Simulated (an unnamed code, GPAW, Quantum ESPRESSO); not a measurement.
# Simulated XPS, UPS and emission spectra of SnSe2, part 5 of 8

Aim: the valence spectrum of SnSe2 from He I to hard X-rays, and which orbitals make each feature.

unnamed code, Quantum ESPRESSO 7.5 and GPAW 26.7.0; DFT, PBEsol, plane-wave PAW, default files, scalar-relativistic (the session's first sound run).

So far. Step 4 (With LDA): At this level the gap is 0.59 eV on the path. Step 5 (Quantum ESPRESSO: self-consistent run): At this level the gap is 0.69 eV on the k-mesh of the self-consistent run, which can miss the band edges.

## 6. Quantum ESPRESSO: denser mesh

Level of this step: DFT, PBEsol, plane waves, ultrasoft GBRV pseudopotentials, scalar-relativistic (Quantum ESPRESSO).

The levels for the density of states are solved on the fixed potential, without another SCF cycle.

Contents of nscf.in:

```
&control
  calculation = 'nscf'
  prefix = 'pes'
  outdir = './tmp'
  pseudo_dir = './pp'
  verbosity = 'high'
/
&system
  ibrav = 0
  nat = 3
  ntyp = 2
  ecutwfc = 40.0
  ecutrho = 200.0
  occupations = 'smearing'
  nbnd = 23
  smearing = 'fd'
  degauss = 0.00147
/
&electrons
  conv_thr = 3e-09
  mixing_beta = 0.5
  electron_maxstep = 120
  diago_full_acc = .true.
/
ATOMIC_SPECIES
Sn 118.7100 sn_pbesol_v1.4.uspp.F.UPF
Se 78.9710 se_pbesol_v1.uspp.F.UPF
CELL_PARAMETERS angstrom
 3.811000000 0.000000000 0.000000000
 -1.905500000 3.300422814 0.000000000
 0.000000000 0.000000000 6.136000000
ATOMIC_POSITIONS crystal
Sn 0.000000000 0.000000000 0.000000000
Se 0.666666667 0.333333333 0.751000000
Se 0.333333333 0.666666667 0.249000000
K_POINTS automatic
12 12 8 0 0 0
```

Launch:

```sh
$ OMP_NUM_THREADS=1 mpirun -n 2 pw.x -nk 2 -in nscf.in > nscf.out
```

What it wrote:

```text
[banner, memory and clock lines left out]
Program PWSCF v.7.5 starts

          URL

     Atomic positions and unit cell read from directory:
     ./tmp/pes.save/

     Message from routine setup:
     using ibrav=0 with symmetry is DISCOURAGED, use correct ibrav instead

     G-vector sticks info

     bravais-lattice index     =            0
     lattice parameter (alat)  =       7.2017  a.u.
     unit-cell volume          =     520.8234 (a.u.)^3
     number of atoms/cell      =            3
     number of atomic types    =            2
     number of electrons       =        26.00
     number of Kohn-Sham states=           23
     kinetic-energy cutoff     =      40.0000  Ry
     charge density cutoff     =     200.0000  Ry
     Exchange-correlation= SLA  PW   PSX  PSC
                           (   1   4  10   8   0   0   0)

     celldm(1)=   7.201746  celldm(2)=   0.000000  celldm(3)=   0.000000
     celldm(4)=   0.000000  celldm(5)=   0.000000  celldm(6)=   0.000000

     crystal axes: (cart. coord. in units of alat)
               a(1) = (   1.000000   0.000000   0.000000 )
               a(2) = (  -0.500000   0.866025   0.000000 )
               a(3) = (   0.000000   0.000000   1.610076 )

     reciprocal axes: (cart. coord. in units 2 pi/alat)
               b(1) = (  1.000000  0.577350 -0.000000 )
               b(2) = (  0.000000  1.154701  0.000000 )
               b(3) = (  0.000000 -0.000000  0.621089 )

     PseudoPot. # 1 for Sn read from file:
     ./pp/sn_pbesol_v1.4.uspp.F.UPF
     Pseudo is Ultrasoft + core correction, Zval = 14.0
     Generated by new atomic code, or converted to UPF format
     Using radial grid of  891 points,  6 beta functions with:
                l(1) =   0
                l(2) =   0
                l(3) =   1
                l(4) =   1
                l(5) =   2
                l(6) =   2
     Q(r) pseudized with  8 coefficients,  rinner =    1.350   1.350   1.350
                                                       1.350   1.350

     PseudoPot. # 2 for Se read from file:
     ./pp/se_pbesol_v1.uspp.F.UPF
     Pseudo is Ultrasoft + core correction, Zval =  6.0
     Generated by new atomic code, or converted to UPF format
     Using radial grid of  877 points,  6 beta functions with:
                l(1) =   0
                l(2) =   0
                l(3) =   1
                l(4) =   1
                l(5) =   2
                l(6) =   2
     Q(r) pseudized with  8 coefficients,  rinner =    1.300   1.300   1.300
                                                       1.300   1.300

     atomic species   valence    mass     pseudopotential
     Sn               14.00   118.71000     Sn( 1.00)
     Se                6.00    78.97100     Se( 1.00)

     12 Sym. Ops., with inversion, found

                                    s                        frac. trans.

      isym =  1     identity

 cryst.   s( 1) = (     1          0          0      )
                  (     0          1          0      )
                  (     0          0          1      )

 cart.    s( 1) = (  1.0000000  0.0000000  0.0000000 )
                  (  0.0000000  1.0000000  0.0000000 )
                  (  0.0000000  0.0000000  1.0000000 )

      isym =  2     180 deg rotation - cart. axis [1,0,0]

 cryst.   s( 2) = (     1          0          0      )
                  (    -1         -1          0      )
                  (     0          0         -1      )

 cart.    s( 2) = (  1.0000000  0.0000000  0.0000000 )
                  (  0.0000000 -1.0000000  0.0000000 )
                  (  0.0000000  0.0000000 -1.0000000 )

      isym =  3     120 deg rotation - cryst. axis [0,0,1]

 cryst.   s( 3) = (     0          1          0      )
                  (    -1         -1          0      )
                  (     0          0          1      )

 cart.    s( 3) = ( -0.5000000 -0.8660254  0.0000000 )
                  (  0.8660254 -0.5000000  0.0000000 )
                  (  0.0000000  0.0000000  1.0000000 )

      isym =  4     120 deg rotation - cryst. axis [0,0,-1]

 cryst.   s( 4) = (    -1         -1          0      )
                  (     1          0          0      )
                  (     0          0          1      )

 cart.    s( 4) = ( -0.5000000  0.8660254  0.0000000 )
                  ( -0.8660254 -0.5000000  0.0000000 )
                  (  0.0000000  0.0000000  1.0000000 )

      isym =  5     180 deg rotation - cryst. axis [0,1,0]

 cryst.   s( 5) = (    -1         -1          0      )
[...]
cart.    s( 5) = ( -0.5000000 -0.8660254  0.0000000 )
[...]
isym =  6     180 deg rotation - cryst. axis [1,1,0]

 cryst.   s( 6) = (     0          1          0      )
[...]
cart.    s( 6) = ( -0.5000000  0.8660254  0.0000000 )
[...]
isym =  7     inversion

 cryst.   s( 7) = (    -1          0          0      )
[...]
cart.    s( 7) = ( -1.0000000  0.0000000  0.0000000 )
[...]
isym =  8     inv. 180 deg rotation - cart. axis [1,0,0]

 cryst.   s( 8) = (    -1          0          0      )
[...]
cart.    s( 8) = ( -1.0000000  0.0000000  0.0000000 )
[...]
isym =  9     inv. 120 deg rotation - cryst. axis [0,0,1]

 cryst.   s( 9) = (     0         -1          0      )
[...]
cart.    s( 9) = (  0.5000000  0.8660254  0.0000000 )
[...]
isym = 10     inv. 120 deg rotation - cryst. axis [0,0,-1]

 cryst.   s(10) = (     1          1          0      )
[...]
cart.    s(10) = (  0.5000000 -0.8660254  0.0000000 )
[...]
isym = 11     inv. 180 deg rotation - cryst. axis [0,1,0]

 cryst.   s(11) = (     1          1          0      )
                  (     0         -1          0      )
                  (     0          0          1      )

 cart.    s(11) = (  0.5000000  0.8660254  0.0000000 )
                  (  0.8660254 -0.5000000  0.0000000 )
                  (  0.0000000  0.0000000  1.0000000 )

      isym = 12     inv. 180 deg rotation - cryst. axis [1,1,0]

 cryst.   s(12) = (     0         -1          0      )
                  (    -1          0          0      )
                  (     0          0          1      )

 cart.    s(12) = (  0.5000000 -0.8660254  0.0000000 )
                  ( -0.8660254 -0.5000000  0.0000000 )
                  (  0.0000000  0.0000000  1.0000000 )

   Cartesian axes

     site n.     atom                  positions (alat units)
         1        Sn     tau(   1) = (   0.0000000   0.0000000   0.0000000  )
[...]
occupation numbers
[...]
0.0000   0.0000   0.0000   0.0000   0.0000   0.0000   0.0000

          k = 0.0000 0.0962 0.2329 (  2226 PWs)   bands (ev):

[...]
occupation numbers
[...]
k = 0.0000 0.0962-0.3105 (  2240 PWs)   bands (ev):

[...]
occupation numbers
[...]
k = 0.0000 0.1925 0.0000 (  2217 PWs)   bands (ev):

[...]
occupation numbers
[...]
k = 0.0000 0.1925 0.0776 (  2221 PWs)   bands (ev):

[...]
occupation numbers
[...]
k = 0.0000 0.1925 0.1553 (  2224 PWs)   bands (ev):

[...]
occupation numbers
[...]
k = 0.0000 0.1925 0.2329 (  2236 PWs)   bands (ev):

[...]
occupation numbers
[...]
k = 0.0000 0.1925-0.3105 (  2238 PWs)   bands (ev):

[...]
occupation numbers
[...]
k = 0.0000 0.2887 0.0000 (  2213 PWs)   bands (ev):

[...]
occupation numbers
[...]
k = 0.0000 0.2887 0.0776 (  2216 PWs)   bands (ev):

[...]
k = 0.0000 0.2887 0.1553 (  2217 PWs)   bands (ev):

[...]
k = 0.0000 0.2887 0.2329 (  2223 PWs)   bands (ev):

[...]
k = 0.0000 0.2887-0.3105 (  2214 PWs)   bands (ev):

[...]
k = 0.0000 0.3849-0.3105 (  2216 PWs)   bands (ev):

[...]
k = 0.0000 0.4811-0.3105 (  2218 PWs)   bands (ev):

[...]
k = 0.0000-0.5774 0.0000 (  2232 PWs)   bands (ev):

[...]
k = 0.0000-0.5774 0.0776 (  2234 PWs)   bands (ev):

[...]
k = 0.0000-0.5774 0.1553 (  2220 PWs)   bands (ev):

[...]
k = 0.0000-0.5774 0.2329 (  2224 PWs)   bands (ev):

[...]
k = 0.0000-0.5774-0.3105 (  2224 PWs)   bands (ev):

[...]
k = 0.0833 0.1443-0.3105 (  2226 PWs)   bands (ev):

[...]
k = 0.0833 0.2406-0.3105 (  2230 PWs)   bands (ev):

[...]
k = 0.0833 0.3368-0.3105 (  2214 PWs)   bands (ev):

[...]
k = 0.0833 0.4330-0.3105 (  2224 PWs)   bands (ev):

[...]
k = 0.0833 0.5292-0.3105 (  2222 PWs)   bands (ev):

[...]
k = 0.1667 0.2887-0.3105 (  2216 PWs)   bands (ev):

[...]
k = 0.1667 0.3849-0.3105 (  2216 PWs)   bands (ev):

[...]
k = 0.1667 0.4811-0.3105 (  2228 PWs)   bands (ev):

[...]
k = 0.1667 0.5774-0.3105 (  2220 PWs)   bands (ev):

[...]
k = 0.2500 0.4330-0.3105 (  2224 PWs)   bands (ev):

[...]
k = 0.2500 0.5292 0.0000 (  2225 PWs)   bands (ev):

[...]
k = 0.2500 0.5292 0.0776 (  2221 PWs)   bands (ev):

[...]
k = 0.2500 0.5292 0.1553 (  2233 PWs)   bands (ev):

[...]
k = 0.2500 0.5292 0.2329 (  2230 PWs)   bands (ev):

[...]
k = 0.3333 0.5774 0.0000 (  2223 PWs)   bands (ev):

[...]
k = 0.3333 0.5774 0.0776 (  2229 PWs)   bands (ev):

[...]
k = 0.3333 0.5774 0.1553 (  2214 PWs)   bands (ev):

[...]
k = 0.3333 0.5774 0.2329 (  2229 PWs)   bands (ev):

[...]
k = 0.0000 0.2887-0.1553 (  2217 PWs)   bands (ev):

[...]
k = 0.0000 0.2887-0.2329 (  2223 PWs)   bands (ev):

[...]
k = 0.0000 0.3849-0.0776 (  2224 PWs)   bands (ev):

[...]
k = 0.0000 0.3849-0.1553 (  2227 PWs)   bands (ev):

[...]
k = 0.0000 0.3849-0.2329 (  2221 PWs)   bands (ev):

[...]
k = 0.0000 0.4811-0.0776 (  2234 PWs)   bands (ev):

[...]
k = 0.0000 0.4811-0.1553 (  2226 PWs)   bands (ev):

[...]
k = 0.0000 0.4811-0.2329 (  2228 PWs)   bands (ev):

[...]
k =-0.0833 0.2406-0.0776 (  2227 PWs)   bands (ev):

[...]
k =-0.0833 0.2406-0.1553 (  2220 PWs)   bands (ev):

[...]
k =-0.0833 0.2406-0.2329 (  2226 PWs)   bands (ev):

[...]
k =-0.0833 0.3368-0.0776 (  2220 PWs)   bands (ev):

[...]
k =-0.0833 0.3368-0.1553 (  2221 PWs)   bands (ev):

[...]
k =-0.0833 0.3368-0.2329 (  2218 PWs)   bands (ev):

[...]
k =-0.0833 0.4330-0.0776 (  2228 PWs)   bands (ev):

[...]
k =-0.0833 0.4330-0.1553 (  2226 PWs)   bands (ev):

[...]
k =-0.0833 0.4330-0.2329 (  2216 PWs)   bands (ev):

[...]
k =-0.0833 0.5292-0.0776 (  2233 PWs)   bands (ev):

[...]
k =-0.0833 0.5292-0.1553 (  2223 PWs)   bands (ev):

[...]
k =-0.0833 0.5292-0.2329 (  2229 PWs)   bands (ev):

[...]
k =-0.1667 0.3849-0.0776 (  2223 PWs)   bands (ev):

[...]
k =-0.1667 0.3849-0.1553 (  2218 PWs)   bands (ev):

[...]
occupation numbers
[...]
k =-0.1667 0.3849-0.2329 (  2222 PWs)   bands (ev):

[...]
occupation numbers
[...]
k =-0.1667 0.4811-0.0776 (  2228 PWs)   bands (ev):

[...]
occupation numbers
[...]
k =-0.1667 0.4811-0.1553 (  2229 PWs)   bands (ev):

[...]
occupation numbers
[...]
k =-0.1667 0.4811-0.2329 (  2222 PWs)   bands (ev):

[...]
12.3838  12.8787  15.5683  15.8787  16.7418  18.0399  19.6722

     occupation numbers
[...]
0.0000   0.0000   0.0000   0.0000   0.0000   0.0000   0.0000

          k =-0.2500 0.5292-0.0776 (  2221 PWs)   bands (ev):

[...]
13.2147  13.3387  14.8358  16.0119  17.7579  18.0189  18.5609

     occupation numbers
[...]
0.0000   0.0000   0.0000   0.0000   0.0000   0.0000   0.0000

          k =-0.2500 0.5292-0.1553 (  2233 PWs)   bands (ev):

   -14.7026 -14.6723 -14.6167 -14.6008 -14.5891  -5.5724  -5.2500  -0.9093
     2.1755   2.7275   3.3219   5.2808   5.8429   8.4388  11.6075  12.3192
    13.0826  13.3722  15.0513  16.0535  16.8976  17.8656  18.4136

     occupation numbers
     1.0000   1.0000   1.0000   1.0000   1.0000   1.0000   1.0000   1.0000
     1.0000   1.0000   1.0000   1.0000   1.0000   0.0000   0.0000   0.0000
     0.0000   0.0000   0.0000   0.0000   0.0000   0.0000   0.0000

          k =-0.2500 0.5292-0.2329 (  2230 PWs)   bands (ev):

   -14.7026 -14.6724 -14.6167 -14.6008 -14.5891  -5.5476  -5.2669  -0.8980
     2.0583   2.5630   3.2126   5.7244   6.1393   8.7473  11.1487  11.7641
    12.7876  13.6829  15.1395  15.5649  16.5626  17.8651  18.2603

     occupation numbers
     1.0000   1.0000   1.0000   1.0000   1.0000   1.0000   1.0000   1.0000
     1.0000   1.0000   1.0000   1.0000   1.0000   0.0000   0.0000   0.0000
     0.0000   0.0000   0.0000   0.0000   0.0000   0.0000   0.0000

     the Fermi energy is     6.8965 ev
     (compare with:     6.9145 eV, computed in scf)

     XML data file, pseudopotentials, collected wavefunctions

```

Numbers from this step:

```yaml
fermi_energy: 6.896 eV
```

(Part 5 of 8 ends here.)

[Logs are printed without paths, hosts, clocks, repeated set-up lines and the standing remarks that a program may print on its own settings, such as how far it seeks lower states.]

[Hosts, paths, dates, database ids (printed as entryN), source tags and the programs' standing remarks are cut or masked in the printed files.]

[Maps of the electrostatic potential energy from the unnamed code leave out the sawtooth potential of an applied field or a dipole correction, so their vacuum need not be flat; work functions include it.]

[Peak lists hold at most the 14 tallest peaks of each spectrum; further lines can be left out.]
